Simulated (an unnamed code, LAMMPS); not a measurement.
# Glassy 75SiO2-10Al2O3-5Li2O-5CaO-5Cr2O3 (mol %) (130 atoms): a single point, part 2 of 2

Aim: energy, forces, charges and density of states of glassy 75SiO2-10Al2O3-5Li2O-5CaO-5Cr2O3 (mol %) (130 atoms) at a fixed geometry.

unnamed code; Kohn-Sham DFT, LDA, PAW (set soft_2), plane waves.

The cell: 30 Si, 8 Al, 4 Li, 2 Ca, 4 Cr and 82 O. The quench rate of 10 K/ps far exceeds what a furnace or splat quench reaches. The starting topology of bonds comes from the classical model. Without a Hubbard term or exact exchange, open shells on Cr are likely too delocalised. Only the Γ point is sampled, in a cell whose shortest periodic width is 12 Å.

So far. Step 3 (Plane-wave single point): Neighbours are counted within 2.08 Å (O-Si), 2.23 Å (O-Al), 2.62 Å (O-Cr), 2.48 Å (O-Li), 2.93 Å (O-Ca).

## Step 3: Plane-wave single point (continued)

States in the cell by windows of 1 eV, zero at the Fermi level; the larger projections on atomic orbitals stand beside the total:

```
from (eV)  to (eV)  total up  total down   O p  Cr d  O s
      -18      -17       5.4         5.5   0.2   0.2  8.8
      -17      -16       0.2         0.1   0.0   0.0  0.2
      -16      -13       0.0         0.0   0.0   0.0  0.0
      -13      -12       0.5         0.5   0.7   0.0  0.0
      -12      -11       6.2         6.2   8.3   0.0  0.6
      -11      -10       8.4         8.3  11.5   0.0  0.8
      -10       -9      10.5        10.5  15.2   0.1  0.8
       -9       -8      19.1        19.0  29.1   0.2  0.5
       -8       -7      21.4        20.1  32.2   0.7  0.9
       -7       -6      24.2        24.3  39.0   1.2  1.5
       -6       -5      39.9        39.2  68.3   1.8  1.9
       -5       -4      45.9        45.9  83.3   2.0  1.2
       -4       -3      42.8        43.1  80.1   1.4  0.7
       -3       -2      22.7        24.3  44.4   0.8  0.3
       -2       -1       7.3         4.5   8.9   2.4  0.1
       -1        0       8.5         0.0   2.0   6.1  0.1
        0        1       5.5         0.0   1.3   3.7  0.2
        1        2       3.0        11.4   1.9  11.2  0.4
        2        3       1.0         8.6   1.1   5.9  0.7
        3        4       6.2         6.8   1.1   0.8  1.6
        4        5      13.3        13.2   1.9   0.1  3.0
```

Between -26 and -18 eV lie 165 more states.

The stored curve holds about 679 of the 724 electrons; the rest, give or take the few that broadening carries across the Fermi level, lie in deeper levels below its range.

Not all projections were asked for or kept, so they needn't add up to the total.

The levels nearest the highest filled one (over half full), pooled over k-points and spins:

```
level less the highest filled one (eV)  occupation
                                -0.566           1
                                -0.492           1
                                -0.319           1
                                -0.151           1
                               -0.0607       0.994
                                     0       0.932
                                 0.129       0.074
                                 0.273           0
                                 0.353           0
                                 0.469           0
                                 0.799           0
                                  1.29           0
```

Spin density in the ac plane at fractional y = 0.260, with atoms of Si and Al and Ca and Cr and O within 0.2 Å of it.

Values in e/Å³, 13 rows by 16 columns, each cell a mean:
```
0.0 0.0 0.0 0.0 0.0 0.0 0.0 0.0 0.0 0.0 0.0 0.0 0.0 0.0 0.0 0.0
0.0 0.0 0.0 0.0 0.0 0.0 0.0 0.0 0.0 0.0 0.0 0.0 0.0 0.0 0.0 0.0
0.0 0.0 0.0 0.0 0.0 0.0 0.0 0.0 0.0 0.0 0.0 0.0 0.0 0.0 0.0 0.0
0.0 0.0 0.0 0.0 0.0 0.0 0.0 0.0 0.0 0.0 0.0 0.0 0.0 0.0 0.0 0.0
0.1 0.0 0.0 0.0 0.0 0.0 0.0 0.0 0.0 0.0 0.0 0.0 0.0 0.0 0.1 0.3
0.7 0.0 0.0 0.0 0.0 0.0 0.0 0.0 0.0 0.0 0.0 0.0 0.0 0.0 0.3 2.4
0.1 0.0 0.0 0.0 0.0 0.0 0.0 0.0 0.0 0.0 0.0 0.0 0.0 0.0 0.1 0.4
0.0 0.0 0.0 0.0 0.0 0.0 0.0 0.0 0.0 0.0 0.0 0.0 0.0 0.0 0.0 0.0
0.0 0.0 0.0 0.0 0.0 0.0 0.0 0.0 0.0 0.0 0.0 0.0 0.0 0.0 0.0 0.0
0.0 0.0 0.0 0.0 0.0 0.0 0.0 0.0 0.0 0.0 0.0 0.0 0.0 0.0 0.0 0.0
0.0 0.0 0.0 0.0 0.0 0.0 0.0 0.0 0.0 0.0 0.0 0.0 0.0 0.0 0.0 0.0
0.0 0.0 0.0 0.0 0.0 0.0 0.0 0.0 0.0 0.0 0.0 0.0 0.0 0.0 0.0 0.0
0.0 0.0 0.0 0.0 0.0 0.0 0.0 0.0 0.0 0.0 0.0 0.0 0.0 0.0 0.0 0.0
```
Columns run along a (11.9 Å), rows up along c (11.9 Å). Atoms in or near the plane, at fractional coordinates: Si at (0.08, 0.25), Si at (0.84, 0.95), Al at (0.22, 0.62), Ca at (0.46, 0.04), Cr at (0.97, 0.57), O at (0.34, 0.88), O at (0.69, 0.70).

Valence density in the ac plane at fractional y = 0.260, with atoms of Si and Al and Ca and Cr and O within 0.2 Å of it. It is the smooth field of the valence electrons, not physical close to the nuclei.

Ten steps, logarithmic in the rise over the least value, from '0' (0 e/Å³) to '9' (15 e/Å³), each cell a mean:
```
2235664210112234431100000122113443
1135765212455321111221111232212332
0012333223677521012232111222221110
0000111113576421011222111111111000
0000001111233211111111111100000000
0000011111122110000012343200000000
0000011111234310000013676410000000
1000111112466421000014677420000011
3111211012466420000012454310001244
7322221001233210001222222221112689
7422221100000000125654223455322799
4211110000000000146774224677522466
1000000000001111135653112465421122
1000000000013442112221001222211111
1000012211135764210000000011100111
2111234432235664200000000122110011
2222356542223332000000001343210012
2211234321112110000001111333210001
1212221111122210000123322221100001
1233321000123211001246542111000000
0234421000112211111246542221100000
0123321000001245542123322233210000
1112210000000367763100001234321111
2123332100000367763100000123322332
```
Columns run along a (11.9 Å), rows up along c (11.9 Å). Atoms in or near the plane, at fractional coordinates: Si at (0.08, 0.25), Si at (0.84, 0.95), Al at (0.22, 0.62), Ca at (0.46, 0.04), Cr at (0.97, 0.57), O at (0.34, 0.88), O at (0.69, 0.70).

Forces differ by site in this geometry: O atoms with 3 neighbours bear 1.3 eV/Å on average, against 0.85 eV/Å for those with 2. Mean Löwdin charges: Al +1.30, Ca +1.79, Cr +1.28, Li +0.82, O -0.80, Si +1.72 e (they miss 1.2 % of the electrons, so they add up to more than the cell's charge). The cell holds a total moment of 12.0 μB; no search proves this magnetic order the lowest. Within 0.4 eV of the Fermi level the largest share is Cr d (71 % of the projected weight).

## Step 4: Structure statistics

Bonds and neighbours are counted at the geometry of the runs.

Density 2.62 g/cm³, 13.09 Å³ an atom.

Pair distribution functions g(r), in bins of 0.2 Å:

```csv
r (Å),total,O-O,O-Si,O-Al,O-Cr,O-Li,O-Ca
1.50,1.59,0.00,5.45,0.00,0.00,0.00,0.00
1.70,2.87,0.00,7.33,9.29,0.00,0.00,0.00
1.90,0.49,0.00,0.00,1.51,7.35,2.20,0.00
2.10,0.23,0.00,0.00,0.00,1.44,4.37,0.00
2.30,0.14,0.00,0.00,0.00,1.58,0.40,3.03
2.50,0.98,2.15,0.00,0.31,0.00,0.00,4.02
2.70,1.66,3.85,0.00,0.14,0.00,1.15,1.11
2.90,0.63,1.06,0.10,0.13,0.49,0.00,0.00
3.10,0.91,0.68,0.17,0.11,0.41,0.86,0.87
3.30,0.84,0.71,0.53,0.84,0.57,0.93,0.36
3.50,0.86,0.76,0.95,1.10,0.97,1.18,0.67
3.70,1.13,0.84,1.70,1.57,1.35,1.20,0.29
3.90,1.00,0.52,1.67,1.42,1.60,1.07,1.57
4.10,1.23,0.66,2.03,1.78,1.58,1.84,1.73
4.30,1.19,0.83,1.54,1.96,1.66,1.99,1.12
4.50,0.91,0.75,1.04,1.03,1.02,0.61,1.22
4.70,1.03,1.33,0.74,0.60,0.84,0.76,1.69
4.90,1.08,1.52,0.54,0.69,0.77,0.69,1.04
5.10,1.08,1.52,0.61,0.59,0.56,0.88,0.47
5.30,1.04,1.28,0.79,0.59,0.88,0.81,1.03
5.50,0.98,1.02,0.97,0.98,0.88,0.54,0.68
5.70,0.90,0.85,0.91,0.99,0.64,0.70,0.51
5.90,0.95,0.85,1.10,1.01,1.07,1.01,0.95
```

Bonds by pair of elements; cutoffs follow the first minimum of g(r), held within bounds set by covalent radii, and pairs that aren't listed don't count as bonded:

```
pair A-B  cutoff (Å)  bonds  mean length (Å)  spread (Å)  shortest (Å)  B about A  A about B
    O-Si        2.08    120             1.61       0.033          1.53       1.46          4
    O-Al        2.23     32             1.75       0.054          1.65       0.39          4
    O-Cr        2.62     20             2.01       0.154          1.83      0.244          5
    O-Li        2.48     14             2.04       0.097          1.88      0.171        3.5
    O-Ca        2.93     12             2.48       0.142          2.23      0.146          6
```

How many atoms have how many bonded neighbours:

```csv
element,mean,2,3,4,5,6
Al,4,0,0,8,0,0
Ca,6,0,0,0,0,2
Cr,5,0,0,1,2,1
Li,3.5,1,0,3,0,0
O,2.42,48,34,0,0,0
Si,4,0,0,30,0,0
```

Bond angles, per cent of each kind in bins of 5°:

| angle (°) | O-Si-O | O-Al-O | Si-O-Si | O-Cr-O | O-Ca-O |
| --- | --- | --- | --- | --- | --- |
| 55–60 | 0.0 | 0.0 | 0.0 | 0.0 | 3.3 |
| 60–65 | 0.0 | 0.0 | 0.0 | 0.0 | 6.7 |
| 65–70 | 0.0 | 0.0 | 0.0 | 4.9 | 3.3 |
| 70–75 | 0.0 | 0.0 | 0.0 | 2.4 | 0.0 |
| 75–80 | 0.0 | 0.0 | 0.0 | 4.9 | 10.0 |
| 80–85 | 0.0 | 0.0 | 0.0 | 2.4 | 3.3 |
| 85–90 | 0.0 | 0.0 | 0.0 | 12.2 | 10.0 |
| 90–95 | 0.0 | 10.4 | 0.0 | 12.2 | 13.3 |
| 95–100 | 2.8 | 10.4 | 0.0 | 19.5 | 10.0 |
| 100–105 | 16.7 | 10.4 | 0.0 | 9.8 | 3.3 |
| 105–110 | 33.9 | 27.1 | 0.0 | 2.4 | 0.0 |
| 110–115 | 34.4 | 20.8 | 0.0 | 4.9 | 3.3 |
| 115–120 | 7.8 | 10.4 | 0.0 | 0.0 | 0.0 |
| 120–125 | 3.9 | 2.1 | 0.0 | 7.3 | 10.0 |
| 125–130 | 0.6 | 2.1 | 2.4 | 0.0 | 3.3 |
| 130–135 | 0.0 | 4.2 | 4.9 | 0.0 | 3.3 |
| 135–140 | 0.0 | 2.1 | 4.9 | 0.0 | 3.3 |
| 140–145 | 0.0 | 0.0 | 14.6 | 4.9 | 0.0 |
| 145–150 | 0.0 | 0.0 | 19.5 | 0.0 | 6.7 |
| 150–155 | 0.0 | 0.0 | 14.6 | 0.0 | 0.0 |
| 155–160 | 0.0 | 0.0 | 22.0 | 2.4 | 0.0 |
| 160–165 | 0.0 | 0.0 | 9.8 | 7.3 | 6.7 |
| 165–170 | 0.0 | 0.0 | 7.3 | 0.0 | 0.0 |
| 170–175 | 0.0 | 0.0 | 0.0 | 2.4 | 0.0 |

Bond angles (no mean is given where the spread exceeds 20°):

```csv
angle,count,mean (°),spread (°)
O-Si-O,180,109,5.3
O-Al-O,48,109,10.3
Si-O-Si,41,151,9.6
O-Cr-O,41,-,-
O-Ca-O,30,-,-
```

Oxygen atoms by the number of network formers (Si, P, Ge, B, Al, As, Ga) bound to them:

```
network formers bound to O  O atoms  per cent
                         0        1       1.2
                         1       12      14.6
                         2       67      81.7
                         3        2       2.4
```

Network units: each former by its oxygen neighbours and how many of them bridge to another former:

```
former  O neighbours  bridging O  atoms
    Si             4           2      2
    Si             4           3      7
    Si             4           4     21
    Al             4           3      1
    Al             4           4      7
```

Bond length by coordination (bonds to H left out):

```csv
element,coordination,atoms,mean bond length (Å)
Cr,4,1,1.89
Cr,5,2,2.03
Cr,6,1,2.07
Li,2,1,1.96
Li,4,3,2.05
O,2,48,1.63
O,3,34,1.87
```

Rings of the network by King's shortest-path rule, up to 12 atoms, one path for each pair of neighbours; H, halogens, alkali and alkaline-earth atoms are left out, and the last column divides by all other atoms, bonded or not:

```csv
ring size (atoms),rings,per network atom
4,4,0.032
6,7,0.056
8,10,0.081
10,28,0.226
12,31,0.25
```

For some of the pairs, g(r) has its first main peak near 2.6 Å (O-O), 1.6 Å (O-Si), 1.8 Å (O-Al), 1.9 Å (O-Cr), 2.0 Å (O-Li) and 2.4 Å (O-Ca). By these cutoffs all Al atoms have 4, all Ca atoms have 6, 50 % of Cr atoms have 5 and 75 % of Li atoms have 4 bonded neighbours. The O-Si-O angle averages 109° with a spread of 5°. Counting bonds to Si and Al alone, not to Cr, 82 % of the oxygens join two of these atoms and 15 % one; 2 % join three; 1 % join none. The commonest Si unit has 4 oxygens, 4 of them shared with other formers (21 of 30 atoms). Rings of 12 atoms are the most common (39 % of those counted); sizes run from 4 to 12, where the search stops.

The surroundings of O60, which bears the longest force, nearest first, numbered as they follow in the input and with coordinates relative to it.

```csv
atom,x,y,z,distance (Å),bonds,Löwdin charge (e),moment (μB),Fx,Fy,Fz (eV/Å)
O60,0.00,0.00,0.00,0.00,3,-0.73,0.02,1.92,0.99,-1.61
Si20,-0.86,-0.86,0.99,1.57,4,1.67,0.00,0.12,-1.11,0.61
Cr47,-0.07,1.42,-1.24,1.89,5,1.29,2.23,-1.31,0.84,0.76
Cr45,1.76,-1.35,-0.16,2.23,6,1.28,2.27,1.35,0.82,-0.43
O71,0.32,-2.01,1.43,2.48,3,-0.78,0.00,0.61,0.26,-0.52
O69,-1.91,-1.74,0.26,2.59,3,-0.98,0.00,-1.80,-1.33,-0.72
O65,-1.27,0.01,2.28,2.61,2,-0.75,0.00,-0.28,0.12,0.62
O79,2.60,0.21,0.96,2.78,3,-0.78,-0.01,-0.69,-0.83,-1.60
O92,-0.15,0.22,-2.78,2.80,3,-0.81,0.02,1.70,0.05,0.24
O113,1.67,2.27,-0.99,2.98,3,-0.76,0.00,-1.29,-0.09,-0.12
O112,2.62,-0.23,-1.53,3.04,3,-0.84,0.01,-1.28,-2.09,-0.23
O58,-0.89,2.91,-0.44,3.08,2,-0.65,-0.04,0.11,0.30,-0.36
O99,0.92,-2.57,-1.42,3.08,3,-0.85,0.02,0.16,1.21,1.49
O55,-2.28,1.02,-1.96,3.18,3,-0.75,0.00,0.87,-0.46,-0.05
Al34,2.96,1.13,-0.64,3.23,4,1.29,0.00,0.21,0.23,1.89
```

The column of bonds counts only the pairs O-Si within 2.08 Å, O-Al within 2.23 Å, O-Cr within 2.62 Å, O-Li within 2.48 Å, O-Ca within 2.93 Å; other neighbours, such as metal atoms beside each other in a compound, aren't counted, and periodic images can show an atom twice.

## Step 5: What came out

| Property | Result |
| --- | --- |
| free energy per atom | -659.0734 eV/atom |
| pressure | -0.671 GPa |
| r.m.s. force component | 0.7121 eV/Å |
| wall time of the 1 DFT run | 30 min |

In words: 2 levels are partly filled, by over 2 % (at Γ alone): no clear gap opens at this level. Levels of broken or missing bonds inside a gap of the host would look the same. Forces differ by site in this geometry: O atoms with 3 neighbours bear 1.3 eV/Å on average, against 0.85 eV/Å for those with 2. By these cutoffs all Al atoms have 4, all Ca atoms have 6, 50 % of Cr atoms have 5 and 75 % of Li atoms have 4 bonded neighbours.

What to keep in mind: The geometry was minimised with a classical potential after classical dynamics and isn't relaxed at this level: its force components are 0.71 eV/Å r.m.s. The run was spin polarised, started with 4 parallel moments, ending at 12.0 μB in the cell; that starting order needn't be the real material's, and it bears on forces, charges and levels. The stress is far from hydrostatic: its diagonal is -2.2, -1.2, 1.3 GPa, compression counted positive.

Run times and hardware (Li2CaAl4Cr2Si15O41, 130 atoms):

| program | run | level | k-mesh | cutoff | hardware | wall time |
| --- | --- | --- | --- | --- | --- | --- |
| unnamed code | SCF and DOS | LDA, spin-polarised | 1×1×1 | 420 eV | 8 threads of Arm Neoverse N1, overloaded host | 30 min |

[Logs are printed without paths, hosts, clocks, repeated set-up lines and the standing remarks that a program may print on its own settings, such as how far it seeks lower states.]

[Hosts, paths, dates, database ids (printed as entryN), source tags and the programs' standing remarks are cut or masked in the printed files.]
